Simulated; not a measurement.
# Calculated records

### (KCl)2(SnTe)1 [001] superlattice, started as rocksalt type: from the cell to its phonons

It takes space group I4/mmm (No. 139, tetragonal). The conventional cell has a = 4.419 Å, b = 4.419 Å, c = 19.176 Å, α = 90.00°, β = 90.00°, γ = 90.00°. Nearest to Cl lie 1 Sn at 3.11 Å and 5 K at 3.13 to 3.15 Å. Nearest to K lie 5 Cl at 3.13 to 3.15 Å and 1 Te at 3.32 Å. Nearest to Sn lie 2 Cl at 3.11 Å and 4 Te at 3.12 Å. Nearest to Te lie 4 Sn at 3.12 Å and 2 K at 3.32 Å. Farther neighbours and most contacts between anions are not listed.

```
Cl K Sn Te
1.0
     3.12480    3.12480    0.00000
    -3.12480    3.12480    0.00000
     3.12480    0.00000    9.58777
Cl K Sn Te
2 2 1 1
Direct
  0.50432 0.49568 0.99137
  0.82902 0.17098 0.34197
  0.99351 0.00649 0.01299
  0.33983 0.66017 0.32035
  0.66667 0.33333 0.66667
  0.16667 0.83333 0.66667
```

| Item | Value |
| --- | --- |
| method | DFT PBEsol, scalar-relativistic, plane waves, PAW |
| program | unnamed code |
| settings of one run | cutoff 420 eV, 8×8×8 k-mesh, fixed occupations |
| cost | 4 runs, 36 min in all on 8 threads of AMD EPYC 9R14 (Zen 4), shared host (the runs of this entry) |
| notes | The structure was built from a prototype and need not be the compound’s stable phase. The program’s warnings: symmetry narrowed by fft grid. Spin-orbit coupling is left out, which can matter for the heavy elements here. The starting cell was built on a prototype and not taken from a measurement, so the phase need not exist. These are harmonic frequencies at zero temperature: anharmonic shifts, linewidths and thermal expansion are left out. |
| space group after relaxation (within 0.01 Å) | I4/mmm |
| volume per atom | 31.2 Å³ |
| gap on the k-mesh | 0.472 eV |
| highest optical mode at the zone centre (no LO-TO term) | 147 cm⁻¹ |
| lowest optical zone-centre mode | -56.2 cm⁻¹ |
| imaginary modes at Γ (the only wavevector solved) | yes |

A zone-centre mode is imaginary (56.2i cm⁻¹), so this structure is not a minimum of the energy. Without the field, the optical modes at Γ span -56 to 147 cm⁻¹ (negative means imaginary).

[Logs are printed without paths, hosts, clocks, repeated set-up lines and the standing remarks that a program may print on its own settings, such as how far it seeks lower states.]

[Hosts, paths, dates, database ids (printed as entryN), source tags and the programs' standing remarks are cut or masked in the printed files.]
